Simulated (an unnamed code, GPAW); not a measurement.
# Mg/Ti(0001): simulated STM images

Wanted: filled- and empty-state images of Mg/Ti(0001), with its work function.

Method: unnamed-code plane waves; slab in vacuum with a dipole correction, relaxation; PAW set soft_1, in the first sound run; inputs show where later runs differ, in GPAW 26.7.0 and the unnamed code.

Most raw output is cut from this account.

## (1) The structure

The cell holds 17 atoms: 16 Ti and 1 Mg. Cell: a = 5.900 Å, b = 5.900 Å, c = 27.822 Å, α = 90.0°, β = 90.0°, γ = 60.0°. Vacuum lies along c.

## (2) Relaxation

Forces are removed first; all later runs use this geometry. The lowest 8 atoms are held at bulk positions and keep their forces.

File input.yaml:

```yaml
crystal:
  lattice:
    - [5.9, 0.0, 0.0]
    - [2.95, 5.1095498823, 0.0]
    - [0.0, 0.0, 27.8220986065]
  atoms:
    - { symbol: Ti, position: [0.3333333334, 0.3333333334, 0.3234838654] }
    - { symbol: Ti, position: [0.0, 0.0, 0.4076723385] }
    - { symbol: Ti, position: [0.3333333334, 0.3333333334, 0.4918608116] }
    - { symbol: Ti, position: [0.0, 0.0, 0.5760492847] }
    - { symbol: Ti, position: [0.3333333334, 0.8333333333, 0.3234838654] }
    - { symbol: Ti, position: [0.0, 0.5, 0.4076723385] }
    - { symbol: Ti, position: [0.3333333334, 0.8333333333, 0.4918608116] }
    - { symbol: Ti, position: [0.0, 0.5, 0.5760492847] }
    - { symbol: Ti, position: [0.8333333334, 0.3333333334, 0.3234838654] }
    - { symbol: Ti, position: [0.5, 0.0, 0.4076723385] }
    - { symbol: Ti, position: [0.8333333334, 0.3333333334, 0.4918608116] }
    - { symbol: Ti, position: [0.5, 0.0, 0.5760492847] }
    - { symbol: Ti, position: [0.8333333334, 0.8333333333, 0.3234838654] }
    - { symbol: Ti, position: [0.5, 0.5, 0.4076723385] }
    - { symbol: Ti, position: [0.8333333334, 0.8333333333, 0.4918608116] }
    - { symbol: Ti, position: [0.5, 0.5, 0.5760492847] }
    - { symbol: Mg, position: [0.25, 0.0, 0.6765161346] }
kpoints:
  mp_grid: { grid: [6, 6, 1] }
hamiltonian:
  xc: pbe
  pseudopotentials: { kind: paw, paw: { folder: soft_1 } }
scf:
  occupations: { method: fermi_dirac, width: 0.1 }
efield:
  axis: 3
  dipole_correction: true
  ramp_width: 0.05
relax:
  f_tol: 0.02
  max_steps: 60
  constraints: [{ sites: [0, 1, 4, 5, 8, 9, 12, 13] }]
output:
  write_potential: true
  write_density: true
  volumetric_format: npy
```

Started as:

```console
$ dft run input.yaml --threads 4 --pin off --max-ram 8192MiB --backend cpu --events-out ev --progress --plain --runs-dir out
```

Wall time 5.6 min (4 threads of Arm Neoverse V2, shared host); peak memory 2.5 GiB; 22 min of CPU time.

Relaxation path:

| step | energy less that of the first step (eV) | largest force component (eV/Å) |
| --- | --- | --- |
| 1 | 0.0000 | 0.9252 |
| 2 | -0.2653 | 0.7898 |
| 3 | -0.3956 | 0.3333 |
| 4 | -0.4427 | 0.1079 |
| 5 | -0.4585 | 0.0756 |
| 6 | -0.4686 | 0.0528 |
| 7 | -0.4742 | 0.0260 |
| 8 | -0.4754 | 0.0334 |
| 9 | -0.4756 | 0.0064 |

The run keeps the 2 symmetry operations that it works with, so distortions that break them were not tested.

The atoms that moved most (Å):

| atom | dx | dy | dz | length |
| --- | --- | --- | --- | --- |
| Mg17 | 0.000 | -0.843 | -0.568 | 1.017 |
| Ti12 | -0.013 | -0.011 | -0.137 | 0.139 |
| Ti4 | 0.013 | -0.011 | -0.137 | 0.139 |
| Ti16 | 0.000 | 0.015 | -0.133 | 0.134 |
| Ti3 | -0.034 | 0.020 | 0.064 | 0.076 |
| Ti11 | 0.034 | 0.020 | 0.064 | 0.076 |
| Ti15 | 0.000 | -0.043 | 0.061 | 0.075 |
| Ti8 | 0.000 | -0.003 | 0.065 | 0.065 |

Final coordinates:

```
Ti Mg
1.0
     5.90000    0.00000    0.00000
     2.95000    5.10955    0.00000
     0.00000    0.00000   27.82210
Ti Mg
16 1
Direct
  0.33333 0.33333 0.32348
  0.00000 0.00000 0.40767
  0.32562 0.33720 0.49418
  0.00330 0.99789 0.57111
  0.33333 0.83333 0.32348
  0.00000 0.50000 0.40767
  0.33350 0.83301 0.49129
  0.00026 0.49949 0.57840
  0.83333 0.33333 0.32348
  0.50000 0.00000 0.40767
  0.83718 0.33720 0.49418
  0.49882 0.99789 0.57111
  0.83333 0.83333 0.32348
  0.50000 0.50000 0.40767
  0.83755 0.82490 0.49407
  0.49849 0.50302 0.57127
  0.33250 0.83499 0.65610
```

This step gave:

- free energy: -41911.6052 eV
- smearing term TS: 0.9810 eV
- symmetry operations: 2
- upper work function: 3.043 eV
- lower work function: 4.412 eV
- dipole along the normal: 0.2281 e·Å
- dipole field: 0.04921 V/Å
- vacuum level above: 5.315 eV
- vacuum level below: 6.684 eV

The electrostatic potential energy of an electron (with the applied field's), less the Fermi level, planar mean oscillates, so the rows of the table below give means over windows of 1 Å about each position, cut where the curve ends. Its maxima inside the range that stand out by 2 % of the span (Å: eV): 2.5: 4.41, 10.1: -0.179, 12.6: -0.198, 14.8: -1.21, 17.5: 1.55. Its minima: 9.0: -14.1, 11.3: -13.8, 13.8: -13.8, 15.9: -13.8, 18.3: -1.38.

Table of electrostatic potential energy of an electron (with the applied field's), less the Fermi level, planar mean by z; means over each step:

| z (Å) | electrostatic potential energy of an electron (with the applied field's), less the Fermi level, planar mean (eV) |
| --- | --- |
| 0 | 3.98 |
| 1 | 4.39 |
| 2 | 4.41 |
| 3 | 4.41 |
| 4 | 4.41 |
| 5 | 4.40 |
| 6 | 4.32 |
| 7 | 3.62 |
| 8 | -1.99 |
| 9 | -12.4 |
| 10 | -2.77 |
| 11 | -10.2 |
| 12 | -6.40 |
| 13 | -5.46 |
| 14 | -11.0 |
| 15 | -3.92 |
| 16 | -12.2 |
| 17 | -1.51 |
| 18 | -0.215 |
| 19 | 1.33 |
| 20 | 2.81 |
| 21 | 3.01 |
| 22 | 3.04 |
| 23 | 3.04 |
| 24 | 3.04 |
| 25 | 3.04 |
| 26 | 3.04 |
| 27 | 3.11 |

The valence density, planar mean oscillates, so the rows of the table below give means over windows of 2.32 Å about each position, cut where the curve ends. Its maxima inside the range that stand out by 2 % of the span (Å: e/Å³): 9.0: 1.53, 11.3: 1.52, 13.8: 1.52, 15.9: 1.50, 18.3: 0.454. Its minima: 10.1: 0.191, 12.5: 0.183, 14.8: 0.218, 17.5: 0.0718.

The valence density, planar mean by z; means over each step:

z (Å), valence density, planar mean (e/Å³) and a bar:
```
     3.48       0.00 
     5.80       0.00 
     8.12       0.51 ####################
    10.44       0.68 ###########################
    12.76       0.65 ##########################
    15.08       0.74 ##############################
    17.40       0.29 ############
    19.72       0.02 #
    22.04       0.00 
    24.36       0.00
```

The relaxation lowered the energy of the cell by 0.476 eV.

## (3) Plane waves, PBE

With the geometry fixed, the planar mean of the potential gives the vacuum level on each side.

This step: GPAW, PAW setups; slab in vacuum (GPAW 26.7.0).

File run.py:

```python
import json
import numpy as np
from ase import Atoms
from ase.dft.stm import STM
from gpaw import GPAW, PW

slab = Atoms(
    ['Ti', 'Ti', 'Ti', 'Ti', 'Ti', 'Ti', 'Ti', 'Ti', 'Ti', 'Ti', 'Ti', 'Ti', 'Ti', 'Ti', 'Ti', 'Ti', 'Mg'],
    positions=[
        [2.95000, 1.70318, 9.00000],
        [-0.00000, 0.00000, 11.34230],
        [2.91589, 1.72296, 13.74908],
        [0.01321, -0.01080, 15.88943],
        [4.42500, 4.25796, 9.00000],
        [1.47500, 2.55477, 11.34230],
        [4.42500, 4.25629, 13.66866],
        [1.47500, 2.55216, 16.09228],
        [5.90000, 1.70318, 9.00000],
        [2.95000, 0.00000, 11.34230],
        [5.93411, 1.72296, 13.74908],
        [2.93679, -0.01080, 15.88943],
        [7.37500, 4.25796, 9.00000],
        [4.42500, 2.55477, 11.34230],
        [7.37500, 4.21489, 13.74597],
        [4.42500, 2.57021, 15.89380],
        [1.47500, -0.84312, 18.25400]],
    cell=[[5.9, 0.0, 0.0], [2.95, 5.10955, 0.0], [0.0, 0.0, 27.8221]],
    pbc=[True, True, False])

slab.calc = GPAW(mode=PW(400), xc='PBE', kpts={'size': (6, 6, 1), 'gamma': True},
                 occupations={'name': 'fermi-dirac', 'width': 0.1}, nbands='200%',
                 convergence={'density': 1e-05}, maxiter=200,
                 poissonsolver={'dipolelayer': 'xy'},
                 symmetry={'tolerance': 1e-3}, txt='slab.txt')
result = {}
energy = slab.get_potential_energy()
fermi = slab.calc.get_fermi_level()
v = slab.calc.get_electrostatic_potential().mean((0, 1)) - fermi
n = slab.calc.get_pseudo_density().mean((0, 1))
L = slab.cell[2, 2]
z = np.arange(len(v)) * L / len(v)
low, high = slab.positions[:, 2].min(), slab.positions[:, 2].max()
below, above = np.interp([low - 6.8, high + 6.8], z, v)
slopes = [np.interp(x, z, np.gradient(v, z)) for x in (low - 6.8, high + 6.8)]
eps = np.array([[slab.calc.get_eigenvalues(k, s) for k in range(len(slab.calc.get_ibz_k_points()))]
                for s in range(slab.calc.get_number_of_spins())]) - fermi
top, bottom = eps[eps < 0].max(), eps[eps > 0].min()
dipole = slab.get_dipole_moment()[2]
print(f'energy {energy:.4f} eV, Fermi level {fermi:.4f} eV, dipole {dipole:.5f} e A')
print(f'potential 6.8 A off the faces, from the Fermi level: lower {below:.4f} eV, upper {above:.4f} eV')
print(f'slope of the potential there: lower {slopes[0]:.5f}, upper {slopes[1]:.5f} eV/A')
print(f'nearest levels on the mesh: {top:.4f} and {bottom:.4f} eV')
print('magnetic moment', round(slab.get_magnetic_moment(), 3))
result.update(energy=energy, fermi=fermi, dipole=dipole, below=below, above=above, slopes=slopes, edges=[top, bottom],
              z=z.tolist(), v=v.tolist(), n=n.tolist(), positions=slab.positions.tolist(),
              forces=slab.get_forces(apply_constraint=False).tolist(), moments=slab.get_magnetic_moments().tolist())

# Images need the states of the whole zone, up to time reversal
slab.calc = slab.calc.fixed_density(symmetry={'point_group': False}, txt='states.txt', nbands='290%',
                                    convergence={'bands': 'CBM+1.8'})
stm = STM(slab)
result['stm'] = []
for bias in [-2.0, -1.0, 1.5]:
    height = high + 4.0
    current = stm.get_averaged_current(bias, height)
    x, y, h = stm.scan(bias, current)
    i, f = divmod(height / L * stm.ldos.shape[2], 1)
    I = abs((1 - f) * stm.ldos[:, :, int(i)] + f * stm.ldos[:, :, int(i) + 1])
    print(f'bias {bias} V: mean current at 4.0 A {current:.4e}, corrugation {np.ptp(h):.4f} A')
    result['stm'].append(dict(bias=bias, current=current, h=(h - high).tolist(), I=I.tolist()))
json.dump(result, open('result.json', 'w'))
```

Started as:

```console
$ OMP_NUM_THREADS=1 OPENBLAS_NUM_THREADS=1 python run.py
```

This step gave:

| Quantity | Value |
| --- | --- |
| dipole along the normal | 0.2289 e·Å |
| levels nearest the Fermi level on the mesh | -2.28e-4, 6.56e-5 eV from the Fermi level |
| upper work function | 3.042 eV |
| lower work function | 4.416 eV |
| corrugation -2 | 0.6497 Å |
| corrugation -1 | 0.5970 Å |
| corrugation 1.5 | 1.052 Å |

The electrostatic potential energy of an electron (without an applied field's), less the Fermi level, planar mean oscillates, so the rows of the table below give means over windows of 2.37 Å about each position, cut where the curve ends. Its maxima inside the range that stand out by 2 % of the span (Å: eV): 1.5: 4.42, 10.2: -0.196, 12.6: -0.149, 14.8: -1.15, 17.5: 1.59. Its minima: 9.0: -19.6, 11.3: -19.5, 13.7: -19.3, 16.0: -19.0, 18.2: -0.338.

The electrostatic potential energy of an electron (without an applied field's), less the Fermi level, planar mean by z; means over each step:

| z (Å) | electrostatic potential energy of an electron (without an applied field's), less the Fermi level, planar mean (eV) |
| --- | --- |
| 1.19 | 4.36 |
| 3.56 | 4.41 |
| 5.93 | 4.26 |
| 8.29 | -6.63 |
| 10.67 | -8.25 |
| 13.04 | -8.11 |
| 15.41 | -8.82 |
| 17.77 | 0.122 |
| 20.14 | 2.72 |
| 22.52 | 3.04 |
| 24.89 | 3.04 |
| 27.25 | 3.08 |

The pseudo valence density, planar mean oscillates, so the rows of the table below give means over windows of 2.37 Å about each position, cut where the curve ends. Its maxima inside the range that stand out by 2 % of the span (Å: e/Å³): 9.1: 1.59, 11.3: 1.62, 13.8: 1.57, 15.9: 1.54, 18.3: 0.436. Its minima: 10.1: 0.193, 12.6: 0.182, 14.8: 0.217, 17.5: 0.0745.

Table of pseudo valence density, planar mean by z; means over each step:

| z (Å) | pseudo valence density, planar mean (e/Å³) |
| --- | --- |
| 3.56 | 2.2e-5 |
| 5.93 | 0.00426 |
| 8.29 | 0.574 |
| 10.67 | 0.676 |
| 13.04 | 0.672 |
| 15.41 | 0.700 |
| 17.77 | 0.195 |
| 20.14 | 0.00618 |
| 22.52 | 6.4e-5 |

Tip height over the top atom over a1 and a2. Sample bias -2 V, constant current at the mean current 4.0 Å over the top atom.

Ten even steps from '_' (3.67 Å) to '@' (4.32 Å), each cell a mean:
```
****##%%%%%%@@@@@@@@@@%%%%##****++==--::::....::::--==++
++**####%%@@@@@@@@@@@@@@%%%%##****++==--::::::::::--====
++**####%%%%@@@@@@@@@@@@@@%%%%##**++====--::::::::::--==
==++**####%%@@@@@@@@@@@@@@@@%%####**++==----::::::::----
--==++**##%%%%@@@@@@@@@@@@@@%%%%##****++==--::::....::--
--====++**####%%@@@@@@@@@@@@%%%%####**++==--::::......::
::--====++**####%%%%@@@@@@%%%%%%####**++==--::::........
..::::--==++****####%%%%%%%%%%######**++==----::....__..
__....::--==++++**################****++==----::....____
____....::--====++++******####******++++==--::::..______
______....::::--====++++++******++++++====--::::....____
________......::----========++++========----::::....____
________........::::--------======--------::::::......__
..................::::::::------------::::::::::........
::::::::::::::::::::::::::::::::::::::::::::::::::::::::
--------------::::::::::......................::::::::::
--============--------::::::..................::::::----
====++++++++++++======----::::................::::----==
++++**************++++====--::::..............::::--====
++****############****++++==----::::..........::::--====
****########%%%%######****++====--::::........::::--==++
****####%%%%%%%%%%%%%%####**++++==--::::......::::--==++
```
Columns: a1 from 0 to 0.964; rows upwards: a2 from 0 to 0.964.

Local density of states summed over the bias window over a1 and a2. Sample bias -2 V, constant height 4.0 Å over the top atom.

Ten even steps from '_' (1.13 × 1e-5 arbitrary) to '@' (3.98 × 1e-5 arbitrary), each cell a mean:
```
--==++**####%%%%%%%%%%##**++==----::....________....::::
--==++**##%%%%@@@@@@@@%%##**++==--::::....______......::
----==++**##%%@@@@@@@@@@%%##**++==--::::....______....::
::--==++**##%%@@@@@@@@@@@@%%##**++==--::....________....
..::--==++**##%%@@@@@@@@@@%%##**++==--::::....________..
....::--==++**##%%%%@@@@%%%%##**++++==--::....__________
__..::::--==++****##%%%%%%####**++++==--::....__________
____....::--====++****######****++====--::....__________
______....::::--====++++++++++++++==----::....__________
__________..::::----==============----::::....__________
____________....::::----------------::::::....__________
______________........::::::::::::::::::......__________
__________________..........::::::..........____________
______________________......................____________
________________________________________________________
....................______________________________......
..::::::::::::............______________________........
::::::--------::::::::......____________________......::
::----==========----::::::....__________________....::::
----====++++++++++====----::....________________....::::
--==++++**********++++====--::::....____________....::--
--==++****##########****++==--::::....__________....::--
```
Columns: a1 from 0 to 0.964; rows upwards: a2 from 0 to 0.964.

Tip height over the top atom over a1 and a2. Sample bias -1 V, constant current at the mean current 4.0 Å over the top atom.

Values in Å, 12 rows by 16 columns, each cell a mean:
```
4.08 4.14 4.20 4.24 4.26 4.26 4.23 4.18 4.11 4.03 3.96 3.90 3.86 3.87 3.92 3.98
4.03 4.12 4.18 4.24 4.28 4.29 4.28 4.24 4.17 4.10 4.02 3.94 3.88 3.86 3.88 3.94
3.96 4.05 4.13 4.19 4.25 4.28 4.28 4.26 4.20 4.14 4.06 3.97 3.89 3.84 3.83 3.88
3.86 3.95 4.03 4.12 4.18 4.22 4.24 4.23 4.20 4.15 4.08 4.00 3.90 3.82 3.79 3.79
3.77 3.84 3.92 4.00 4.08 4.13 4.16 4.17 4.16 4.13 4.07 4.00 3.91 3.82 3.76 3.74
3.71 3.75 3.81 3.89 3.96 4.02 4.06 4.09 4.09 4.07 4.03 3.97 3.90 3.82 3.76 3.71
3.72 3.73 3.76 3.80 3.86 3.91 3.95 3.97 3.99 3.98 3.96 3.93 3.88 3.82 3.78 3.74
3.79 3.79 3.79 3.80 3.82 3.85 3.87 3.89 3.90 3.90 3.90 3.89 3.87 3.84 3.81 3.80
3.88 3.89 3.89 3.89 3.88 3.87 3.86 3.85 3.85 3.85 3.85 3.85 3.85 3.86 3.87 3.87
3.98 4.00 4.02 4.01 3.99 3.97 3.94 3.90 3.86 3.84 3.82 3.83 3.85 3.88 3.91 3.95
4.04 4.09 4.11 4.12 4.11 4.08 4.04 3.99 3.92 3.88 3.85 3.83 3.85 3.88 3.93 3.98
4.08 4.14 4.17 4.19 4.20 4.18 4.14 4.09 4.02 3.95 3.89 3.86 3.85 3.88 3.93 4.00
```
Columns: a1 from 0 to 0.964; rows upwards: a2 from 0 to 0.964.

Local density of states summed over the bias window over a1 and a2. Sample bias -1 V, constant height 4.0 Å over the top atom.

Ten even steps from '_' (0.76 × 1e-5 arbitrary) to '@' (2.33 × 1e-5 arbitrary), each cell a mean:
```
==++++**##%%%%%%%%%%%%##****++==--::::............::::--
--==++**##%%@@@@@@@@@@%%####**++==--::::..........::::--
--==++**##%%@@@@@@@@@@@@%%##**++++==--::::..........::::
::--==++**##%%@@@@@@@@@@@@%%##**++==--::::............::
::----==++**##%%@@@@@@@@@@%%##****++==--::......____....
..::----==++**##%%%%@@@@@@%%####**++==--::....________..
....::----==++**####%%%%%%%%##****++==--::::..__________
____..::::--==++++**##########**++++==--::::..__________
______....::----==++++********++++====--::::..__________
________....::::--======++++++++====----::::..__________
__________....::::------==========----::::....__________
______________....::::::::----------::::::....__________
________________......::::::::::::::::::......__________
__________________..............................________
________________....................................____
........................................................
::::::::::::::::::....................................::
::--------------::::::::..........................::::::
----==============----::::::......................::::::
--====++++++++++++++====--::::....................::::--
====++++************++++==----::::................::::--
==++++**############****++====--::::..............::::--
```
Columns: a1 from 0 to 0.964; rows upwards: a2 from 0 to 0.964.

(Continued in part 2 of 2.)

[Logs are printed without paths, hosts, clocks, repeated set-up lines and the standing remarks that a program may print on its own settings, such as how far it seeks lower states.]

[Hosts, paths, dates, database ids (printed as entryN), source tags and the programs' standing remarks are cut or masked in the printed files.]
